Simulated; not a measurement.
**1T-GeSe2 monolayer in a perpendicular field**

Aim: how the 1T-GeSe2 monolayer screens a field along its normal, and what the field does to its bands. A positive field points along +c.

Calculated with an electronic-structure code; plane-wave DFT, PBE-D3(BJ), built-in PAW.

Report form: the programs' logs are mostly left out.

## Step 1: Starting point

The cell holds 3 atoms: 2 Se and 1 Ge. Cell: a = 3.289 Å, b = 3.289 Å, c = 36.196 Å, α = 90.0°, β = 90.0°, γ = 120.0°. Vacuum lies along c.

## Step 2: Relaxation

The starting cell is a guess, so the in-plane lattice and the atoms are relaxed first, with the slab cut off from its images along the normal.

Input file input.yaml:

```yaml
crystal:
  lattice:
    - [3.28874, 0.0, 0.0]
    - [-1.64437, 2.8481323864, 0.0]
    - [0.0, 0.0, 36.1959427854]
  atoms:
    - { symbol: Se, position: [0.6666666667, 0.3333333333, 0.4641404176] }
    - { symbol: Ge, position: [0.0, 0.0, 0.5] }
    - { symbol: Se, position: [0.3333333333, 0.6666666667, 0.5358595824] }
  periodic: [true, true, false]
kpoints:
  mp_grid: { grid: [12, 12, 1] }
hamiltonian:
  xc: pbe
  dispersion: d3bj
scf:
  occupations: { method: fermi_dirac, width: 0.05 }
  convergence: { dr2_threshold: 1.0e-09 }
relax:
  f_tol: 0.004
  max_steps: 90
  cell: {}
output:
  write_potential: true
  write_density: true
  volumetric_format: npy
```

Run with:

```bash
$ dft run input.yaml --threads 2 --pin off --max-ram 3072MiB --backend cpu --events-out ev --progress --plain --runs-dir out
```

Wall time 38 s (2 threads of AMD EPYC 7R43, shared host); peak memory 0.74 GiB; 74 s of CPU time.

The steps of the relaxation:

| step | energy less that of the first step (eV) | largest force component (eV/Å) | volume (Å³) |
| --- | --- | --- | --- |
| 1 | 0.0000 | 5.5677 | 339.04 |
| 2 | -1.5463 | 1.4063 | 346.92 |
| 3 | -2.0145 | 0.6140 | 381.16 |
| 4 | -2.0937 | 0.1513 | 397.31 |
| 5 | -2.0988 | 0.0198 | 402.21 |
| 6 | -2.0988 | 0.0091 | 402.57 |
| 7 | -2.0988 | 0.0008 | 402.72 |
| 8* | -2.1026 | 0.0021 | 402.72 |
| 9 | -2.1027 | 0.0002 | 403.41 |
| 10* | -2.1027 | 0.0002 | 403.41 |

Relaxation steps marked * repeat the geometry before them on a plane-wave basis chosen anew for their cell, so energy and pressure can jump there.

The run keeps the 12 symmetry operations that it works with, so distortions that break them were not tested.

| cell as run | before | after | change |
| --- | --- | --- | --- |
| a (Å) | 3.289 | 3.587 | +9.1 % |
| b (Å) | 3.289 | 3.587 | +9.1 % |

The atoms that moved most (Å, along periodic axes as changes of fractional coordinates times the final cell, across vacuum about the mean position):

```
atom     dx     dy      dz  length
 Se3  0.000  0.000   0.222   0.222
 Se1  0.000  0.000  -0.222   0.222
```

The relaxed structure:

```xyz
3
Lattice="3.5874 0.0000 0.0000 -1.7937 3.1068 0.0000 0.0000 0.0000 36.1959" Properties=species:S:1:pos:R:3
Se    1.7937    1.0356   16.5779
Ge    0.0000    0.0000   18.0980
Se    0.0000    2.0712   19.6180
```

Numbers from this step:

| Property | Result |
| --- | --- |
| energy at zero smearing | -15234.2714 eV |

The lattice constant a goes from 3.289 to 3.587 Å.

## Step 3: Atoms held, field 0

A sawtooth potential applies the field, turning back in the middle of the vacuum. With the dipole correction the typed value is the field outside the slab. The induced dipole is small, so the SCF threshold is tight.

The cell differs from the one that the last finished run ended in (c 36.196 → 21.040 Å).

Input file input.yaml:

```yaml
crystal:
  lattice:
    - [3.5873738036, 0.0, 0.0]
    - [-1.7936869018, 3.1067568468, 0.0]
    - [0.0, 0.0, 21.0400520404]
  atoms:
    - { symbol: Se, position: [0.6666666667, 0.3333333333, 0.427755596] }
    - { symbol: Ge, position: [0.0, 0.0, 0.5] }
    - { symbol: Se, position: [0.3333333333, 0.6666666667, 0.572244404] }
kpoints:
  mp_grid: { grid: [18, 18, 1] }
  band_path:
    path: [[0, 0, 0], [0.5, 0, 0], [0.33333333, 0.33333333, 0], [0, 0, 0]]
    npoints: 16
hamiltonian:
  xc: pbe
  dispersion: d3bj
scf:
  occupations: { method: fermi_dirac, width: 0.02585 }
  convergence: { dr2_threshold: 1.0e-10 }
efield:
  axis: 3
  dipole_correction: true
  ramp_position: 0.97
  ramp_width: 0.06
  amplitude: 0
output:
  dos: { projected: true, e_range: [-6, 5] }
  write_potential: true
  write_density: true
  volumetric_format: npy
  elf: true
```

It took 13 s on 2 threads; peak memory 0.66 GiB; 26 s of CPU time.

This step gave:

```
energy at zero smearing   : -15234.2708 eV
work function, upper face : 5.525 eV
dipole along the normal   : 1.24e-7 e·Å
```

Running mean over a fixed 2.8 Å (it still follows the layers) of the planar mean; the ramp of the sawtooth is left out. The electron's electrostatic potential energy less the Fermi level by z:

```
z (Å)  electron's electrostatic potential energy less the Fermi level (eV)
 2.92                                                                 5.53
 3.36                                                                 5.53
 3.80                                                                 5.53
 4.09                                                                 5.52
 4.53                                                                 5.52
 4.97                                                                 5.52
 5.41                                                                 5.52
 5.84                                                                 5.50
 6.14                                                                 5.45
 6.58                                                                 5.27
 7.01                                                                 4.58
 7.45                                                                 3.34
 7.89                                                                 1.94
 8.33                                                                0.429
 8.62                                                               -0.645
 9.06                                                                -2.47
 9.50                                                                -4.17
 9.94                                                                -4.93
10.37                                                                -5.14
10.67                                                                -5.14
11.10                                                                -4.93
11.54                                                                -4.17
11.98                                                                -2.47
12.42                                                               -0.645
12.71                                                                0.429
13.15                                                                 1.94
13.59                                                                 3.34
14.03                                                                 4.58
14.46                                                                 5.27
14.90                                                                 5.45
15.20                                                                 5.50
15.63                                                                 5.52
16.07                                                                 5.52
16.51                                                                 5.52
16.95                                                                 5.52
17.24                                                                 5.53
17.68                                                                 5.53
18.12                                                                 5.53
```

The density of states has structure finer than the step of the table below, so its rows give means over 0.25 eV, whole bins alone (the curve runs from -6 to 1.99 eV). Peaks (eV: height): -4.790: 2.56, -2.970: 4.88, -1.700: 4.39, -1.620: 4.17, -1.230: 9.54, -0.730: 3.97, 1.110: 3.43.

Density of states against energy, zero at the Fermi level; means over each step:

| energy (eV) | density of states (states/eV a cell) |
| --- | --- |
| -5.50 | 0 |
| -5.25 | 1.06 |
| -5.00 | 1.47 |
| -4.75 | 1.76 |
| -4.50 | 0.929 |
| -4.25 | 1.08 |
| -4.00 | 1.22 |
| -3.75 | 1.48 |
| -3.50 | 1.57 |
| -3.25 | 1.99 |
| -3.00 | 3.20 |
| -2.75 | 1.95 |
| -2.50 | 1.36 |
| -2.25 | 1.08 |
| -2.00 | 0.967 |
| -1.75 | 2.42 |
| -1.50 | 2.47 |
| -1.25 | 4.57 |
| -1.00 | 2.24 |
| -0.75 | 3.07 |
| -0.50 | 1.91 |
| -0.25 | 1.28 |
| 0.00 | 0.927 |
| 0.25 | 0.556 |
| 0.50 | 0.622 |
| 0.75 | 0.758 |
| 1.00 | 1.28 |
| 1.25 | 1.56 |
| 1.50 | 1.08 |
| 1.75 | 0.948 |

Projected DOS per atom over height of the atomic layer and energy from the Fermi level. Layers: Se Ge Se from below.

Ten even steps from '_' (0.00 states/eV) to '@' (1.72 states/eV), each cell a mean:
```
::::::
::::::
--::--
......
......
::__::
==__==
%%__%%
@@..@@
##..##
==..==
::..::
--::--
++==++
==--==
--::--
::::::
......
::--::
::::::
______
______
```
Columns: height of the atomic layer (Å) from 9 to 12.0; rows upwards: energy from the Fermi level (eV) from -5.96 to 1.96.

The electronic bands at the labelled points (eV, zero at the Fermi level):

| point | band 20 | band 21 | band 22 | band 23 | band 24 | band 25 | band 26 | band 27 |
| --- | --- | --- | --- | --- | --- | --- | --- | --- |
| Γ | -0.57 | -0.57 | -0.12 | -0.12 | 1.24 | 3.25 | 4.12 | 4.12 |
| halfway | -2.49 | -1.96 | -1.31 | -0.17 | 1.25 | 4.04 | 5.12 | 5.27 |
| M | -2.94 | -2.71 | -1.24 | -0.54 | -0.07 | 3.96 | 4.95 | 5.26 |
| halfway | -3.83 | -3.21 | -1.31 | -1.17 | 0.92 | 4.80 | 5.06 | 5.42 |
| K | -4.47 | -4.15 | -1.30 | -1.30 | 1.10 | 5.02 | 5.02 | 6.09 |
| halfway | -3.56 | -1.96 | -1.34 | -0.79 | 1.77 | 4.26 | 5.05 | 5.47 |
| Γ | -0.57 | -0.57 | -0.12 | -0.12 | 1.24 | 3.25 | 4.12 | 4.12 |

ELF in the ca plane at fractional y = 0.000, with atoms of Ge within 0.2 Å of it. It is the smooth field of the valence electrons, not physical close to the nuclei.

Values, 5 rows by 16 columns, each cell a mean:
```
0.00 0.00 0.00 0.00 0.00 0.01 0.07 0.24 0.25 0.26 0.23 0.07 0.01 0.00 0.00 0.00
0.00 0.00 0.00 0.00 0.00 0.09 0.45 0.60 0.41 0.41 0.60 0.45 0.09 0.00 0.00 0.00
0.00 0.00 0.00 0.00 0.01 0.17 0.64 0.70 0.35 0.36 0.70 0.63 0.16 0.01 0.00 0.00
0.00 0.00 0.00 0.00 0.00 0.06 0.33 0.50 0.40 0.40 0.50 0.32 0.06 0.00 0.00 0.00
0.00 0.00 0.00 0.00 0.00 0.01 0.03 0.19 0.20 0.21 0.18 0.03 0.01 0.00 0.00 0.00
```
Columns run along c (16.0 Å, from fractional 0.08 to 0.84 of the cell), rows up along a (3.6 Å). Atoms in or near the plane, at fractional coordinates: Ge at (0.50, 0.00).

Electrostatic potential energy in the ca plane at fractional y = 0.000, with atoms of Ge within 0.2 Å of it. With pseudopotentials it is smooth inside the atoms' cores, unlike the true potential.

Values in eV, 5 rows by 16 columns, each cell a mean:
```
  4   4   4   4   4   4   3   0 -22 -22   0   3   4   4   4   4
  4   4   4   4   4   4   2  -2  -4  -4  -2   2   4   4   4   4
  4   4   4   4   4   4   1  -5   0  -1  -5   1   4   4   4   4
  4   4   4   4   4   4   3  -1  -9  -8  -1   3   4   4   4   4
  4   4   4   4   4   4   3   0 -25 -24   0   3   4   4   4   4
```
Columns run along c (16.0 Å, from fractional 0.08 to 0.84 of the cell; values clipped at the 3rd and 97th percentile), rows up along a (3.6 Å). Atoms in or near the plane, at fractional coordinates: Ge at (0.50, 0.00).

Valence density in the ca plane at fractional y = 0.000, with atoms of Ge within 0.2 Å of it. It is the smooth field of the valence electrons, not physical close to the nuclei.

Ten steps, logarithmic in the rise over the least value, from '0' (0 e/Å³) to '9' (39 e/Å³), each cell a mean:
```
00000000000000000000002587310000000000000000
00000000000000000000011232110000000000000000
00000000000000000000111111111000000000000000
00000000000000000001111000111110000000000000
00000000000000000001111000011110000000000000
00000000000000000001111000111100000000000000
00000000000000000000011111110000000000000000
00000000000000000000001354210000000000000000
00000000000000000000002698310000000000000000
```
Columns run along c (16.0 Å, from fractional 0.08 to 0.84 of the cell), rows up along a (3.6 Å). Atoms in or near the plane, at fractional coordinates: Ge at (0.50, 0.00).

The work function of the upper face is 5.53 eV.

## Step 4: Atoms held, field 0.1 V/Å

Changes to input.yaml since step 3:

```diff
@@ -25,5 +25,4 @@
   ramp_width: 0.06
-  amplitude: 0
+  amplitude: 0.1
 output:
-  dos: { projected: true, e_range: [-6, 5] }
   write_potential: true
@@ -31,2 +30 @@
   volumetric_format: npy
-  elf: true
```

The job ended after 14 s (2 threads; peak memory 0.6 GiB).

The dipole is 0.0326 e·Å.

## Step 5: Single point, field -0.1 V/Å

Changes to input.yaml since step 4:

```diff
@@ -25,3 +25,3 @@
   ramp_width: 0.06
-  amplitude: 0.1
+  amplitude: -0.1
 output:
```

Wall time 14 s (2 threads); peak memory 0.62 GiB; 28 s of CPU time.

The dipole is -0.0326 e·Å.

## Step 6: Response, atoms held

This step: plane-wave DFT, PBE-D3(BJ), built-in PAW; response to a field along the normal, atoms held.

The dipoles give the slope, and the difference of two potentials shows where the field is screened.

This step gave:

| Property | Result |
| --- | --- |
| equivalent conductor thickness p/(ε₀AE) | 5.287 Å |
| distance between the outer atoms | 3.040 Å |

Dipole of the cell against applied field:

```csv
applied field (V/Å),dipole of the cell (e·Å)
-0.1000,-0.0326
0.0000,1.2e-7
0.1000,0.0326
```

Local field over the applied field, running mean. From the potentials at -0.1 and 0.1 V/Å; running mean over 2.5 Å. The local field over applied field by z:

```csv
z (Å),local field over applied field
4.09,0.999
4.53,0.999
4.97,0.996
5.41,0.989
5.84,0.973
6.28,0.937
6.72,0.863
7.16,0.744
7.60,0.596
8.04,0.437
8.47,0.281
8.91,0.154
9.35,0.0817
9.79,0.0502
10.23,0.0318
10.81,0.0318
11.25,0.0502
11.69,0.0817
12.13,0.154
12.57,0.281
13.00,0.437
13.44,0.596
13.88,0.744
14.32,0.863
14.76,0.936
15.20,0.973
15.63,0.989
16.07,0.996
16.51,0.999
16.95,0.999
```

Electrons, planar mean, per unit field. The induced electron density by z:

```
z (Å)  induced electron density (e/Å³ per V/Å)
 4.09                                   2.1e-6
 4.53                                   6.0e-6
 4.97                                   1.7e-5
 5.41                                   4.7e-5
 5.84                                   1.2e-4
 6.28                                   3.1e-4
 6.72                                   7.3e-4
 7.16                                  0.00158
 7.60                                  0.00290
 8.04                                  0.00356
 8.47                                  0.00195
 8.91                                   9.7e-4
 9.35                                   7.3e-4
 9.79                                  -6.8e-4
10.23                                  -9.0e-4
10.81                                   9.0e-4
11.25                                   6.8e-4
11.69                                  -7.3e-4
12.13                                  -9.7e-4
12.57                                 -0.00195
13.00                                 -0.00356
13.44                                 -0.00290
13.88                                 -0.00158
14.32                                  -7.3e-4
14.76                                  -3.1e-4
15.20                                  -1.2e-4
15.63                                  -4.7e-5
16.07                                  -1.7e-5
16.51                                  -6.0e-6
16.95                                  -2.1e-6
```

By hand: between -0.1 and 0.1 V/Å the dipole changes by 0.06513 e·Å, a slope of 0.3257 e·Å²/V. A perfect conductor of thickness t has p = ε₀AEt, so t = 180.95 × 0.3257 / 11.145 = 5.29 Å (e/ε₀ = 180.95 V·Å, A in Å²).

The induced dipole is that of a conductor 5.29 Å thick.

## Step 7: Results

```
gap without field                          : none
work function, upper face                  : 5.53 eV
equivalent conductor thickness, atoms held : 5.29 Å
```

**Reading.** The induced dipole equals that of a perfect conductor 5.29 Å thick, while the outer atoms lie 3.04 Å apart. There is no gap over 0.03 eV, with or without the field. Spin-orbit coupling is left out.

[Logs are printed without paths, hosts, clocks, repeated set-up lines and the standing remarks that a program may print on its own settings, such as how far it seeks lower states.]

[Hosts, paths, dates, database ids (printed as entryN), source tags and the programs' standing remarks are cut or masked in the printed files.]

[Maps of the electrostatic potential energy from the program leave out the sawtooth potential of an applied field or a dipole correction, so their vacuum need not be flat; planar profiles and work functions include it.]

[The density of states shown here was stored with 400 of the rows of the run's finer table, so its peaks can read low, often by over a quarter, or be missed, and its means over a window can be off by a tenth or more.]
